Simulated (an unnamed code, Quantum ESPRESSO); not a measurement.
# Complex bands of BaTiO3, cubic perovskite type, lattice constant set to 3.969 Å, part 2 of 2

Aim: how fast states decay in the gap of BaTiO3, cubic perovskite type, lattice constant set to 3.969 Å.

Quantum ESPRESSO 7.5; plane-wave DFT, LDA, PseudoDojo norm-conserving pseudopotentials; cross-check by the unnamed code with PAW datasets.

So far. Step 2 (Self-consistent run): The run needed 14 iterations to bring the estimated error under 1e-09 Ry.

## Step 6: Cross-check with the unnamed code

As a check, the same structure is run in the unnamed code.

Level of this step: plane-wave DFT, LDA, unnamed-code PAW (unnamed code).

File input.yaml:

```yaml
crystal:
  lattice:
    - [3.969, 0.0, 0.0]
    - [0.0, 3.969, 0.0]
    - [0.0, 0.0, 3.969]
  atoms:
    - { symbol: Ba, position: [0.0, 0.0, 0.0] }
    - { symbol: O, position: [0.5, 0.5, 0.0] }
    - { symbol: Ti, position: [0.5, 0.5, 0.5] }
    - { symbol: O, position: [0.5, 0.0, 0.5] }
    - { symbol: O, position: [0.0, 0.5, 0.5] }
kpoints:
  mp_grid: { grid: [6, 6, 6] }
hamiltonian:
  xc: lda
scf:
  occupations: { method: fixed }
  convergence: { dr2_threshold: 1.0e-09 }
output:
  transmission:
    leads: [[0, 0]]
    kpoints: [[0, 0], [0.5, 0], [0.5, 0.5], [0.25, 0]]
    e_range: [-2.04, 4.93]
    de: 0.17
```

Command:

```
$ dft run input.yaml --threads 2 --pin off --max-ram 4096MiB --backend cpu --events-out ev --progress --plain --runs-dir out
```

It took 9.7 s on 2 threads of AMD EPYC 9R45, shared host; peak memory 0.51 GiB; 13 s of CPU time.

Numbers from this step:

| Property | Result |
| --- | --- |
| free energy | -9904.4700 eV |
| gap by band count | 1.774 eV |
| symmetry operations | 48 |
| slowest decay at the grid energy nearest mid-gap | 0.2291 Å⁻¹ |
| peak of the smallest κ at the zone centre | 0.2317 Å⁻¹ |
| energy of the peak at the zone centre | 1.02 eV |
| peak of the smallest κ at (1/2, 0) | 0.2785 Å⁻¹ |
| peak of the smallest κ at (1/2, 1/2) | 0.3383 Å⁻¹ |
| peak of the smallest κ at (1/4, 0) | 0.2667 Å⁻¹ |
| valence top, on the run's zero | 10.28 eV |

K across = (0, 0) in the cell's reciprocal vectors; values within 0.0025 1/Å of each other count once, columns are sorted by size at each energy, a dash where no further value was kept. Table of Im kz of the slowest decaying states by energy, zero at the highest filled level of the SCF mesh:

```csv
energy (eV),decay 1 (Å⁻¹),decay 2 (Å⁻¹),decay 3 (Å⁻¹)
-2.04,0.120,0.139,0.166
-1.87,0.0432,0.219,0.864
-1.53,0.293,0.718,0.871
-1.36,0.321,0.605,0.862
-1.02,0.159,0.190,0.366
-0.85,0.220,0.264,0.305
-0.68,0.0478,0.260,0.313
-0.34,0.318,0.378,0.430
-0.17,0.345,0.400,0.442
0.00,0.0773,0.133,0.377
0.17,0.135,0.210,0.412
0.34,0.169,0.238,0.445
0.68,0.214,0.250,0.462
0.85,0.229,0.244,0.467
1.02,0.232,0.241,0.471
1.36,0.187,0.258,0.475
1.53,0.149,0.263,0.475
1.87,0.269,0.471,0.488
2.04,0.270,0.410,0.467
2.21,0.269,0.462,0.480
2.55,0.262,0.449,0.467
2.72,0.257,0.441,0.459
3.06,0.239,0.421,0.438
3.23,0.227,0.409,0.425
3.57,0.194,0.379,0.394
3.74,0.133,0.170,0.362
3.91,0.137,0.207,0.341
4.25,0.299,0.304,0.312
4.42,0.273,0.334,0.518
4.76,0.192,0.389,0.492
4.93,0.130,0.412,0.479
```

K across = (0, 0) in the cell's reciprocal vectors. Re kz of states that move upwards against energy, zero at the highest filled level of the SCF mesh:

```
energy (eV)  channel 1 (Å⁻¹)  channel 2 (Å⁻¹)  channel 3 (Å⁻¹)  channel 4 (Å⁻¹)
      -2.04                -                -                -                -
      -1.70           -0.563           -0.450           -0.436           -0.436
      -1.53           -0.496           -0.342           -0.309           -0.309
      -1.19           -0.389          -0.0674          -0.0580          -0.0580
      -0.85           -0.297                -                -                -
      -0.68           -0.252                -                -                -
      -0.34           -0.323           -0.323           -0.155                -
      -0.17           -0.170           -0.170          -0.0892                -
       0.00                -                -                -                -
       0.17                -                -                -                -
       0.51                -                -                -                -
       0.68                -                -                -                -
       1.02                -                -                -                -
       1.36                -                -                -                -
       1.53                -                -                -                -
       1.87            0.100            0.100            0.494                -
       2.21            0.229            0.229                -                -
       2.38            0.279            0.279                -                -
       2.72            0.374            0.374                -                -
       3.06            0.474            0.474                -                -
       3.23            0.530            0.530                -                -
       3.57            0.695            0.695                -                -
       3.74                -                -                -                -
       4.08                -                -                -                -
       4.42            0.140                -                -                -
       4.59            0.189                -                -                -
       4.93            0.275                -                -                -
```

K across = (1/2, 0) in the cell's reciprocal vectors; values within 0.0025 1/Å of each other count once, columns are sorted by size at each energy, a dash where no further value was kept. The Im kz of the slowest decaying states by energy, zero at the highest filled level of the SCF mesh:

```csv
energy (eV),decay 1 (Å⁻¹),decay 2 (Å⁻¹),decay 3 (Å⁻¹)
-2.04,0.109,0.251,0.336
-1.87,0.00305,0.244,0.247
-1.70,0.0520,0.202,0.235
-1.53,0.215,0.277,1.05
-1.36,0.181,0.330,1.03
-1.02,0.405,0.982,1.22
-0.85,0.433,0.956,1.22
-0.68,0.172,0.199,0.457
-0.51,0.129,0.154,0.253
-0.34,0.174,0.206,0.309
-0.17,0.204,0.238,0.351
0.00,0.156,0.226,0.260
0.17,0.244,0.273,0.367
0.34,0.258,0.280,0.444
0.68,0.279,0.517,0.543
0.85,0.274,0.286,0.534
1.02,0.263,0.292,0.550
1.19,0.246,0.296,0.563
1.36,0.224,0.300,0.573
1.53,0.194,0.302,0.572
1.70,0.150,0.303,0.568
1.87,0.0706,0.302,0.563
2.04,0.301,0.555,0.607
2.21,0.298,0.545,0.609
2.55,0.289,0.517,0.612
2.72,0.283,0.499,0.613
2.89,0.275,0.476,0.614
3.06,0.265,0.447,0.615
3.23,0.252,0.411,0.619
3.40,0.237,0.358,0.623
3.57,0.218,0.260,0.580
3.74,0.120,0.193,0.376
3.91,0.159,0.201,0.436
4.25,0.209,0.297,0.485
4.42,0.278,0.331,0.497
4.59,0.323,0.361,0.503
4.76,0.357,0.386,0.505
4.93,0.383,0.409,0.505
```

K across = (1/2, 1/2) in the cell's reciprocal vectors; values within 0.0025 1/Å of each other count once, columns are sorted by size at each energy, a dash where no further value was kept. Table of Im kz of the slowest decaying states by energy, zero at the highest filled level of the SCF mesh:

| energy (eV) | decay 1 (Å⁻¹) | decay 2 (Å⁻¹) | decay 3 (Å⁻¹) |
| --- | --- | --- | --- |
| -2.04 | 0.212 | 0.447 | 1.07 |
| -1.87 | 0.264 | 0.468 | 1.07 |
| -1.70 | 0.306 | 0.476 | 1.08 |
| -1.53 | 0.112 | 0.342 | 0.475 |
| -1.36 | 0.157 | 0.374 | 0.465 |
| -1.02 | 0.214 | 0.411 | 0.428 |
| -0.85 | 0.157 | 0.234 | 0.452 |
| -0.68 | 0.252 | 0.474 | 0.588 |
| -0.51 | 0.267 | 0.495 | 0.630 |
| -0.34 | 0.279 | 0.515 | 0.658 |
| -0.17 | 0.291 | 0.534 | 0.618 |
| 0.00 | 0.0185 | 0.0777 | 0.300 |
| 0.17 | 0.179 | 0.308 | 0.570 |
| 0.34 | 0.243 | 0.315 | 0.587 |
| 0.68 | 0.321 | 0.326 | 0.621 |
| 0.85 | 0.330 | 0.349 | 0.637 |
| 1.02 | 0.334 | 0.371 | 0.653 |
| 1.19 | 0.336 | 0.390 | 0.669 |
| 1.36 | 0.338 | 0.407 | 0.685 |
| 1.53 | 0.338 | 0.420 | 0.684 |
| 1.70 | 0.338 | 0.432 | 0.671 |
| 1.87 | 0.337 | 0.443 | 0.656 |
| 2.04 | 0.336 | 0.451 | 0.638 |
| 2.21 | 0.334 | 0.459 | 0.617 |
| 2.55 | 0.327 | 0.470 | 0.564 |
| 2.72 | 0.322 | 0.475 | 0.531 |
| 2.89 | 0.316 | 0.478 | 0.492 |
| 3.06 | 0.309 | 0.445 | 0.481 |
| 3.23 | 0.302 | 0.386 | 0.483 |
| 3.40 | 0.293 | 0.307 | 0.485 |
| 3.57 | 0.180 | 0.283 | 0.487 |
| 3.74 | 0.271 | 0.488 | 0.523 |
| 3.91 | 0.258 | 0.385 | 0.490 |
| 4.25 | 0.225 | 0.497 | 0.800 |
| 4.42 | 0.138 | 0.204 | 0.238 |
| 4.59 | 0.179 | 0.235 | 0.405 |
| 4.76 | 0.146 | 0.281 | 0.499 |
| 4.93 | 0.101 | 0.305 | 0.544 |

K across = (1/4, 0) in the cell's reciprocal vectors; values within 0.0025 1/Å of each other count once, columns are sorted by size at each energy, a dash where no further value was kept. Table of Im kz of the slowest decaying states by energy, zero at the highest filled level of the SCF mesh:

```csv
energy (eV),decay 1 (Å⁻¹),decay 2 (Å⁻¹),decay 3 (Å⁻¹)
-2.04,0.220,0.302,0.503
-1.87,0.222,0.262,0.453
-1.53,0.0376,0.159,0.170
-1.36,0.0345,0.0750,0.123
-1.02,0.0386,0.115,0.328
-0.85,0.137,0.267,0.362
-0.68,0.128,0.295,0.343
-0.34,0.109,0.121,0.198
-0.17,0.168,0.193,0.304
0.00,0.201,0.231,0.368
0.17,0.224,0.252,0.424
0.34,0.242,0.264,0.445
0.68,0.267,0.458,0.507
0.85,0.260,0.276,0.461
1.02,0.248,0.284,0.461
1.36,0.207,0.294,0.454
1.53,0.173,0.297,0.446
1.87,0.300,0.423,0.591
2.04,0.301,0.406,0.599
2.21,0.301,0.384,0.605
2.55,0.309,0.314,0.616
2.72,0.220,0.361,0.511
3.06,0.246,0.420,0.613
3.23,0.238,0.432,0.617
3.57,0.209,0.441,0.612
3.74,0.128,0.186,0.440
3.91,0.153,0.162,0.206
4.25,0.272,0.300,0.421
4.42,0.306,0.334,0.409
4.76,0.347,0.376,0.389
4.93,0.343,0.352,0.412
```

## Step 7: A check by hand

T falls as exp(−2κd). With κ = 0.231 1/Å, 10 Å of barrier pass exp(−2 × 0.231 × 10) = 0.0098 of that channel, interfaces aside.

## Step 8: What came out

| Property | Result |
| --- | --- |
| gap on the SCF mesh | 1.77 eV |
| smallest κ at mid-gap among the four k points, at the zone centre | 0.231 Å⁻¹ |
| peak of the smallest κ in the stop band at the zone centre | 0.232 Å⁻¹ |
| peak of the smallest κ in the stop band at (1/2, 0) | 0.279 Å⁻¹ |
| peak of the smallest κ in the stop band at (1/2, 1/2) | 0.340 Å⁻¹ |
| peak of the smallest κ in the stop band at (1/4, 0) | 0.261 Å⁻¹ |
| energy of the peak at the zone centre, over the highest filled level | 0.85 eV |
| peak at the zone centre by the unnamed code | 0.232 Å⁻¹ |

With a gap of 1.77 eV on the mesh, the smallest κ at mid-gap among the four k points, at the zone centre is 0.231 Å⁻¹ (LDA, PseudoDojo norm-conserving). For a barrier with the Fermi level at mid-gap the slowest state found, at the zone centre, loses a factor of ten in probability every 5.0 Å or so. Stop bands away from the zone centre are mostly wider than the gap, so their peaks can lie above the conduction bottom. At the zone centre pwcond's peak is 0.232 and the unnamed code's 0.232 1/Å, 0 % apart. A semilocal gap is too small, often by a third to a half and by more in narrow-gap crystals, so real barriers decay faster. Spin-orbit coupling is left out; depending on the atoms that carry the levels of interest, it can split and shift them by tens to hundreds of meV.

[Logs are printed without paths, hosts, clocks, repeated set-up lines and the standing remarks that a program may print on its own settings, such as how far it seeks lower states.]

[Hosts, paths, dates, database ids (printed as entryN), source tags and the programs' standing remarks are cut or masked in the printed files.]

[Maps of the electrostatic potential energy from the unnamed code leave out the sawtooth potential of an applied field or a dipole correction, so their vacuum need not be flat; planar profiles and work functions include it.]
